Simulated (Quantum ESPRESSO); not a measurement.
# 2H-TaSe2, 1 layer: vacuum convergence, part 2 of 3

Aim: how far one choice must go before the vacuum level and the energy of 2H-TaSe2, 1 layer stand still, and what it costs.

Quantum ESPRESSO 7.5; plane-wave DFT, PBE, SG15 norm-conserving pseudopotentials.

So far. Step 2 (SCF with pw.x: 24 Å of vacuum): The run needed 16 iterations to bring the estimated error under 1e-07 Ry; the largest force on any atom, held or free, is 2.42 eV/Å, so this geometry is far from relaxed and its levels are not those of the real material. The starting moments died out. Step 3 (Electrostatic potential): Inside the slab this potential holds the local part of the pseudopotentials, which can be repulsive at the nuclei; only its value in the vacuum has a meaning of its own.

### 4. SCF with pw.x: 18 Å of vacuum

c2.in

```
&control
  prefix = 'c2'
  outdir = './out'
  pseudo_dir = './pseudo'
  calculation = 'scf'
  tprnfor = .true.
/
&system
  ibrav = 0
  nat = 3
  ntyp = 2
  ecutwfc = 60
  ecutrho = 240
  occupations = 'smearing'
  smearing = 'fd'
  degauss = 0.004
  nspin = 2
  starting_magnetization(2) = 0.17
/
&electrons
  conv_thr = 1e-07
  mixing_beta = 0.4
  electron_maxstep = 120
  mixing_mode = 'local-TF'
/
ATOMIC_SPECIES
  Se  78.9710  Se_ONCV_PBE-1.2.upf
  Ta  180.9479  Ta_ONCV_PBE-1.2.upf
CELL_PARAMETERS angstrom
  3.47000000000000 0.00000000000000 0.00000000000000
  -1.73500000000000 3.00510815113200 0.00000000000000
  0.00000000000000 0.00000000000000 21.76768717738969
ATOMIC_POSITIONS crystal
  Se  0.333333333333 0.666666666667 0.413456878843
  Ta  0.000000000000 0.000000000000 0.500000000000
  Se  0.333333333333 0.666666666667 0.586543121157
K_POINTS automatic
  12 12 1 0 0 0
```

The run is started by

```console
$ OMP_NUM_THREADS=1 mpirun -n 4 pw.x -nk 4 -in c2.in > c2.out
```

What it wrote:

```text
[banner, memory and clock lines left out]
Program PWSCF v.7.5 starts
[...]
Message from routine setup:
[...]
number of electrons       =        39.00
     number of Kohn-Sham states=           24
     kinetic-energy cutoff     =      60.0000  Ry
     charge density cutoff     =     240.0000  Ry
[...]
number of k points=    19  Fermi-Dirac smearing, width (Ry)=  0.0040
[...]
Dense  grid:    96047 G-vectors     FFT dimensions: (  36,  36, 216)
[...]
negative rho (up, down):  1.061E-04 8.913E-05
     Starting wfcs are random
[...]
negative rho (up, down):  2.291E-05 2.828E-05
[...]
estimated scf accuracy    <       0.55392103 Ry
     total magnetization       =     0.89 Bohr mag/cell
     absolute magnetization    =     1.14 Bohr mag/cell
[...]
negative rho (up, down):  2.363E-05 2.039E-05
[...]
estimated scf accuracy    <       0.19980868 Ry
     total magnetization       =     0.84 Bohr mag/cell
     absolute magnetization    =     1.04 Bohr mag/cell
[...]
negative rho (up, down):  1.012E-05 8.524E-06
[...]
estimated scf accuracy    <       0.01326093 Ry
     total magnetization       =     0.68 Bohr mag/cell
     absolute magnetization    =     0.74 Bohr mag/cell
[...]
negative rho (up, down):  8.760E-09 1.053E-08
[...]
estimated scf accuracy    <       0.00601405 Ry
     total magnetization       =     0.68 Bohr mag/cell
     absolute magnetization    =     0.72 Bohr mag/cell
[...]
estimated scf accuracy    <       0.00149252 Ry
     total magnetization       =     0.57 Bohr mag/cell
     absolute magnetization    =     0.59 Bohr mag/cell
[...]
estimated scf accuracy    <       0.00014513 Ry
     total magnetization       =     0.54 Bohr mag/cell
     absolute magnetization    =     0.55 Bohr mag/cell
[...]
estimated scf accuracy    <       0.00073398 Ry
     total magnetization       =     0.45 Bohr mag/cell
     absolute magnetization    =     0.46 Bohr mag/cell
[...]
estimated scf accuracy    <       0.00026405 Ry
     total magnetization       =     0.39 Bohr mag/cell
     absolute magnetization    =     0.39 Bohr mag/cell
[...]
estimated scf accuracy    <       0.00005632 Ry
     total magnetization       =     0.28 Bohr mag/cell
     absolute magnetization    =     0.28 Bohr mag/cell
[...]
estimated scf accuracy    <       0.00005927 Ry
     total magnetization       =     0.22 Bohr mag/cell
     absolute magnetization    =     0.22 Bohr mag/cell
[...]
estimated scf accuracy    <       0.00000448 Ry
     total magnetization       =     0.16 Bohr mag/cell
     absolute magnetization    =     0.16 Bohr mag/cell
[...]
negative rho (up, down):  5.935E-06 6.365E-06
[...]
estimated scf accuracy    <       0.00000059 Ry
     total magnetization       =     0.13 Bohr mag/cell
     absolute magnetization    =     0.13 Bohr mag/cell
[...]
negative rho (up, down):  1.300E-05 1.314E-05
[...]
estimated scf accuracy    <       0.00000043 Ry
     total magnetization       =     0.11 Bohr mag/cell
     absolute magnetization    =     0.11 Bohr mag/cell
[...]
negative rho (up, down):  2.633E-05 2.640E-05
[...]
estimated scf accuracy    <       0.00000016 Ry
     total magnetization       =     0.10 Bohr mag/cell
     absolute magnetization    =     0.10 Bohr mag/cell
[...]
negative rho (up, down):  2.674E-05 2.679E-05
[...]
estimated scf accuracy    <       0.00000019 Ry
     total magnetization       =     0.08 Bohr mag/cell
     absolute magnetization    =     0.08 Bohr mag/cell
[...]
the Fermi energy is    -0.1095 ev
!    total energy              =    -534.61901333 Ry
     estimated scf accuracy    <       0.00000006 Ry
     smearing contrib. (-TS)   =      -0.00258720 Ry
     internal energy E=F+TS    =    -534.61642613 Ry
[...]
one-electron contribution =   -2607.63703343 Ry
     hartree contribution      =    1309.33957773 Ry
     xc contribution           =     -48.59591286 Ry
     ewald contribution        =     812.27694242 Ry
     total magnetization       =     0.06 Bohr mag/cell
     absolute magnetization    =     0.06 Bohr mag/cell
     convergence has been achieved in  16 iterations
[...]
Total force =     0.133325     Total SCF correction =     0.000181
[...]
```

The job ended after 91 s (4 MPI ranks of Arm Neoverse V2, shared host; peak memory 0.83 GiB; 6.1 min of CPU time).

Read from the output:

| Property | Result |
| --- | --- |
| free energy | -7273.8622 eV |
| Fermi energy | -0.1095 eV |
| magnetization | 0.06 μB |
| absolute magnetization | 0.06 μB |
| site moments | 0.0034, 0.03, 0.0034 μB |

The program's own clock; routines nest. Time by routine:

```csv
routine,wall time (s),calls
PWSCF,90.79,1
electrons,88.74,1
c_bands,68.78,16
cegterg,62.02,160
h_psi,52.56,790
fftw,47.33,28624
vloc_psi,45.03,790
mix_rho,8.94,16
sum_band,8.09,16
ffts,5.82,1753
calbec,3.88,830
add_vuspsi,3.78,790
h_psi:calbec,3.62,790
v_of_rho,2.74,17
```

### 5. Electrostatic potential

c2.pot.in

```
&inputpp
  prefix = 'c2'
  outdir = './out'
  filplot = 'c2.pot.dat'
  plot_num = 11
/
```

The run is started by

```console
$ OMP_NUM_THREADS=1 mpirun -n 4 pp.x -in c2.pot.in > c2.pot.out
```

It took 0.73 s on 4 MPI ranks; peak memory 0.12 GiB.

Read from the output:

```
potential in the middle of the vacuum, over the Fermi level : 5.264 eV
```

Counted from each run's own zero (the Fermi level), the vacuum level differs from the first run's by -0 meV.

### 6. Self-consistent run: 14 Å of vacuum

c4.in, as its differences from the input of step 4:

```diff
@@ -1,3 +1,3 @@
 &control
-  prefix = 'c2'
+  prefix = 'c4'
   outdir = './out'
@@ -31,7 +31,7 @@
   -1.73500000000000 3.00510815113200 0.00000000000000
-  0.00000000000000 0.00000000000000 21.76768717738969
+  0.00000000000000 0.00000000000000 17.76768717738969
 ATOMIC_POSITIONS crystal
-  Se  0.333333333333 0.666666666667 0.413456878843
+  Se  0.333333333333 0.666666666667 0.393973617957
   Ta  0.000000000000 0.000000000000 0.500000000000
-  Se  0.333333333333 0.666666666667 0.586543121157
+  Se  0.333333333333 0.666666666667 0.606026382043
 K_POINTS automatic
```

The run is started by

```console
$ OMP_NUM_THREADS=1 mpirun -n 4 pw.x -nk 4 -in c4.in > c4.out
```

What it wrote:

```text
[banner, memory and clock lines left out]
Program PWSCF v.7.5 starts
[...]
Message from routine setup:
[...]
number of electrons       =        39.00
     number of Kohn-Sham states=           24
     kinetic-energy cutoff     =      60.0000  Ry
     charge density cutoff     =     240.0000  Ry
[...]
number of k points=    19  Fermi-Dirac smearing, width (Ry)=  0.0040
[...]
Dense  grid:    78285 G-vectors     FFT dimensions: (  36,  36, 180)
[...]
negative rho (up, down):  9.095E-05 7.782E-05
     Starting wfcs are random
[...]
negative rho (up, down):  2.578E-06 2.559E-06
[...]
estimated scf accuracy    <       0.55465405 Ry
     total magnetization       =     0.89 Bohr mag/cell
     absolute magnetization    =     1.14 Bohr mag/cell
[...]
negative rho (up, down):  2.925E-06 2.970E-06
[...]
estimated scf accuracy    <       0.19908232 Ry
     total magnetization       =     0.84 Bohr mag/cell
     absolute magnetization    =     1.04 Bohr mag/cell
[...]
negative rho (up, down):  1.134E-06 1.265E-06
[...]
estimated scf accuracy    <       0.01371772 Ry
     total magnetization       =     0.68 Bohr mag/cell
     absolute magnetization    =     0.74 Bohr mag/cell
[...]
estimated scf accuracy    <       0.00657357 Ry
     total magnetization       =     0.68 Bohr mag/cell
     absolute magnetization    =     0.72 Bohr mag/cell
[...]
estimated scf accuracy    <       0.00198209 Ry
     total magnetization       =     0.57 Bohr mag/cell
     absolute magnetization    =     0.58 Bohr mag/cell
[...]
negative rho (up, down):  2.815E-07 2.705E-07
[...]
estimated scf accuracy    <       0.00022025 Ry
     total magnetization       =     0.54 Bohr mag/cell
     absolute magnetization    =     0.55 Bohr mag/cell
[...]
negative rho (up, down):  3.359E-07 3.397E-07
[...]
estimated scf accuracy    <       0.00067525 Ry
     total magnetization       =     0.46 Bohr mag/cell
     absolute magnetization    =     0.46 Bohr mag/cell
[...]
estimated scf accuracy    <       0.00030277 Ry
     total magnetization       =     0.38 Bohr mag/cell
     absolute magnetization    =     0.39 Bohr mag/cell
[...]
estimated scf accuracy    <       0.00002073 Ry
     total magnetization       =     0.28 Bohr mag/cell
     absolute magnetization    =     0.28 Bohr mag/cell
[...]
estimated scf accuracy    <       0.00009300 Ry
     total magnetization       =     0.22 Bohr mag/cell
     absolute magnetization    =     0.22 Bohr mag/cell
[...]
estimated scf accuracy    <       0.00000112 Ry
     total magnetization       =     0.19 Bohr mag/cell
     absolute magnetization    =     0.19 Bohr mag/cell
[...]
negative rho (up, down):  7.154E-06 7.604E-06
[...]
estimated scf accuracy    <       0.00000461 Ry
     total magnetization       =     0.17 Bohr mag/cell
     absolute magnetization    =     0.17 Bohr mag/cell
[...]
negative rho (up, down):  1.462E-05 1.502E-05
[...]
estimated scf accuracy    <       0.00000165 Ry
     total magnetization       =     0.15 Bohr mag/cell
     absolute magnetization    =     0.15 Bohr mag/cell
[...]
negative rho (up, down):  1.422E-05 1.434E-05
[...]
estimated scf accuracy    <       0.00000029 Ry
     total magnetization       =     0.13 Bohr mag/cell
     absolute magnetization    =     0.13 Bohr mag/cell
[...]
negative rho (up, down):  2.109E-05 2.122E-05
[...]
estimated scf accuracy    <       0.00000019 Ry
     total magnetization       =     0.08 Bohr mag/cell
     absolute magnetization    =     0.08 Bohr mag/cell
[...]
negative rho (up, down):  4.130E-06 4.165E-06
[...]
estimated scf accuracy    <       0.00000010 Ry
     total magnetization       =     0.07 Bohr mag/cell
     absolute magnetization    =     0.07 Bohr mag/cell
[...]
the Fermi energy is     1.0497 ev
!    total energy              =    -534.61901625 Ry
     estimated scf accuracy    <       0.00000002 Ry
     smearing contrib. (-TS)   =      -0.00259642 Ry
     internal energy E=F+TS    =    -534.61641983 Ry
[...]
one-electron contribution =   -1986.23729581 Ry
     hartree contribution      =    1000.30345285 Ry
     xc contribution           =     -48.59592366 Ry
     ewald contribution        =     499.91334678 Ry
     total magnetization       =     0.01 Bohr mag/cell
     absolute magnetization    =     0.01 Bohr mag/cell
     convergence has been achieved in  17 iterations
[...]
Total force =     0.133364     Total SCF correction =     0.000168
[...]
```

It took 78 s on 4 MPI ranks; peak memory 0.7 GiB; 5.2 min of CPU time.

Read from the output:

```
free energy            : -7273.8623 eV
Fermi energy           : 1.050 eV
magnetization          : 0.01 μB
absolute magnetization : 0.01 μB
site moments           : 6.00e-4, 0.0057, 6.00e-4 μB
```

The program's own clock; routines nest. Time by routine:

```csv
routine,wall time (s),calls
PWSCF,77.91,1
electrons,76.22,1
c_bands,59.93,17
cegterg,54.51,170
h_psi,45.89,865
fftw,41.18,31088
vloc_psi,39.22,865
sum_band,6.97,17
mix_rho,6.74,17
ffts,4.23,1768
calbec,3.42,905
add_vuspsi,3.34,865
h_psi:calbec,3.21,865
v_of_rho,2.4,18
```

### 7. Electrostatic potential

c4.pot.in

```
&inputpp
  prefix = 'c4'
  outdir = './out'
  filplot = 'c4.pot.dat'
  plot_num = 11
/
```

The run is started by

```console
$ OMP_NUM_THREADS=1 mpirun -n 4 pp.x -in c4.pot.in > c4.pot.out
```

Wall time 0.7 s (4 MPI ranks); peak memory 0.12 GiB.

Read from the output:

- potential in the middle of the vacuum, over the Fermi level: 5.265 eV

Counted from each run's own zero (the Fermi level), the vacuum level differs from the first run's by +1 meV.

### 8. Self-consistent run: 12 Å of vacuum

c6.in, as its differences from the input of step 6:

```diff
@@ -1,3 +1,3 @@
 &control
-  prefix = 'c4'
+  prefix = 'c6'
   outdir = './out'
@@ -31,7 +31,7 @@
   -1.73500000000000 3.00510815113200 0.00000000000000
-  0.00000000000000 0.00000000000000 17.76768717738969
+  0.00000000000000 0.00000000000000 15.76768717738969
 ATOMIC_POSITIONS crystal
-  Se  0.333333333333 0.666666666667 0.393973617957
+  Se  0.333333333333 0.666666666667 0.380525053072
   Ta  0.000000000000 0.000000000000 0.500000000000
-  Se  0.333333333333 0.666666666667 0.606026382043
+  Se  0.333333333333 0.666666666667 0.619474946928
 K_POINTS automatic
```

The run is started by

```console
$ OMP_NUM_THREADS=1 mpirun -n 4 pw.x -nk 4 -in c6.in > c6.out
```

What it wrote:

```text
[banner, memory and clock lines left out]
Program PWSCF v.7.5 starts
[...]
Message from routine setup:
[...]
number of electrons       =        39.00
     number of Kohn-Sham states=           24
     kinetic-energy cutoff     =      60.0000  Ry
     charge density cutoff     =     240.0000  Ry
[...]
number of k points=    19  Fermi-Dirac smearing, width (Ry)=  0.0040
[...]
Dense  grid:    69507 G-vectors     FFT dimensions: (  36,  36, 150)
[...]
negative rho (up, down):  8.147E-05 7.113E-05
     Starting wfcs are random
[...]
estimated scf accuracy    <       0.55532559 Ry
     total magnetization       =     0.88 Bohr mag/cell
     absolute magnetization    =     1.14 Bohr mag/cell
[...]
negative rho (up, down):  2.966E-06 3.048E-06
[...]
estimated scf accuracy    <       0.20027664 Ry
     total magnetization       =     0.83 Bohr mag/cell
     absolute magnetization    =     1.03 Bohr mag/cell
[...]
negative rho (up, down):  1.043E-06 1.202E-06
[...]
estimated scf accuracy    <       0.01352931 Ry
     total magnetization       =     0.68 Bohr mag/cell
     absolute magnetization    =     0.73 Bohr mag/cell
[...]
estimated scf accuracy    <       0.00639912 Ry
     total magnetization       =     0.68 Bohr mag/cell
     absolute magnetization    =     0.72 Bohr mag/cell
[...]
estimated scf accuracy    <       0.00191772 Ry
     total magnetization       =     0.57 Bohr mag/cell
     absolute magnetization    =     0.58 Bohr mag/cell
[...]
negative rho (up, down):  2.478E-07 2.355E-07
[...]
estimated scf accuracy    <       0.00021349 Ry
     total magnetization       =     0.54 Bohr mag/cell
     absolute magnetization    =     0.55 Bohr mag/cell
[...]
negative rho (up, down):  2.174E-07 2.261E-07
[...]
estimated scf accuracy    <       0.00076605 Ry
     total magnetization       =     0.45 Bohr mag/cell
     absolute magnetization    =     0.46 Bohr mag/cell
[...]
estimated scf accuracy    <       0.00029728 Ry
     total magnetization       =     0.38 Bohr mag/cell
     absolute magnetization    =     0.38 Bohr mag/cell
[...]
estimated scf accuracy    <       0.00001756 Ry
     total magnetization       =     0.28 Bohr mag/cell
     absolute magnetization    =     0.28 Bohr mag/cell
[...]
estimated scf accuracy    <       0.00010092 Ry
     total magnetization       =     0.22 Bohr mag/cell
     absolute magnetization    =     0.22 Bohr mag/cell
[...]
estimated scf accuracy    <       0.00000142 Ry
     total magnetization       =     0.21 Bohr mag/cell
     absolute magnetization    =     0.21 Bohr mag/cell
[...]
negative rho (up, down):  2.758E-05 2.902E-05
[...]
estimated scf accuracy    <       0.00000895 Ry
     total magnetization       =     0.19 Bohr mag/cell
     absolute magnetization    =     0.19 Bohr mag/cell
[...]
negative rho (up, down):  2.182E-05 2.254E-05
[...]
estimated scf accuracy    <       0.00000137 Ry
     total magnetization       =     0.16 Bohr mag/cell
     absolute magnetization    =     0.16 Bohr mag/cell
[...]
negative rho (up, down):  2.119E-06 2.174E-06
[...]
estimated scf accuracy    <       0.00000025 Ry
     total magnetization       =     0.13 Bohr mag/cell
     absolute magnetization    =     0.13 Bohr mag/cell
[...]
negative rho (up, down):  8.985E-07 9.294E-07
[...]
estimated scf accuracy    <       0.00000028 Ry
     total magnetization       =     0.05 Bohr mag/cell
     absolute magnetization    =     0.05 Bohr mag/cell
[...]
estimated scf accuracy    <       0.00000068 Ry
     total magnetization       =     0.05 Bohr mag/cell
     absolute magnetization    =     0.05 Bohr mag/cell
[...]
the Fermi energy is     1.8506 ev
!    total energy              =    -534.61901669 Ry
     estimated scf accuracy    <          9.2E-09 Ry
     smearing contrib. (-TS)   =      -0.00259645 Ry
     internal energy E=F+TS    =    -534.61642024 Ry
[...]
one-electron contribution =   -1680.34043229 Ry
     hartree contribution      =     848.50434914 Ry
     xc contribution           =     -48.59602667 Ry
     ewald contribution        =     345.81568957 Ry
     total magnetization       =     0.01 Bohr mag/cell
     absolute magnetization    =     0.01 Bohr mag/cell
     convergence has been achieved in  17 iterations
[...]
Total force =     0.133362     Total SCF correction =     0.000059
[...]
```

Run time: 65 s. Hardware: 4 MPI ranks; peak memory 0.62 GiB; 4.4 min of CPU time.

Read from the output:

| Item | Value |
| --- | --- |
| Fermi energy | 1.851 eV |
| site moments | 7.00e-4, 0.007, 7.00e-4 μB |

The program's own clock; routines nest. Time by routine:

```csv
routine,wall time (s),calls
PWSCF,64.94,1
electrons,63.49,1
c_bands,50.08,17
cegterg,45.26,170
h_psi,37.72,842
fftw,33.42,30630
vloc_psi,31.9,842
sum_band,5.71,17
mix_rho,5.46,17
ffts,3.39,1656
calbec,2.99,882
add_vuspsi,2.92,842
h_psi:calbec,2.8,842
v_of_rho,2.08,18
```

### 9. Electrostatic potential

c6.pot.in

```
&inputpp
  prefix = 'c6'
  outdir = './out'
  filplot = 'c6.pot.dat'
  plot_num = 11
/
```

The run is started by

```console
$ OMP_NUM_THREADS=1 mpirun -n 4 pp.x -in c6.pot.in > c6.pot.out
```

It took 0.69 s on 4 MPI ranks; peak memory 0.12 GiB.

Counted from each run's own zero (the Fermi level), the vacuum level differs from the first run's by +1 meV.

[end of part 2 of 3]

[Logs are printed without paths, hosts, clocks, repeated set-up lines and the standing remarks that a program may print on its own settings, such as how far it seeks lower states.]

[Hosts, paths, dates, database ids (printed as entryN), source tags and the programs' standing remarks are cut or masked in the printed files.]

[Maps of the electrostatic potential energy from the unnamed code leave out the sawtooth potential of an applied field or a dipole correction, so their vacuum need not be flat; planar profiles and work functions include it.]
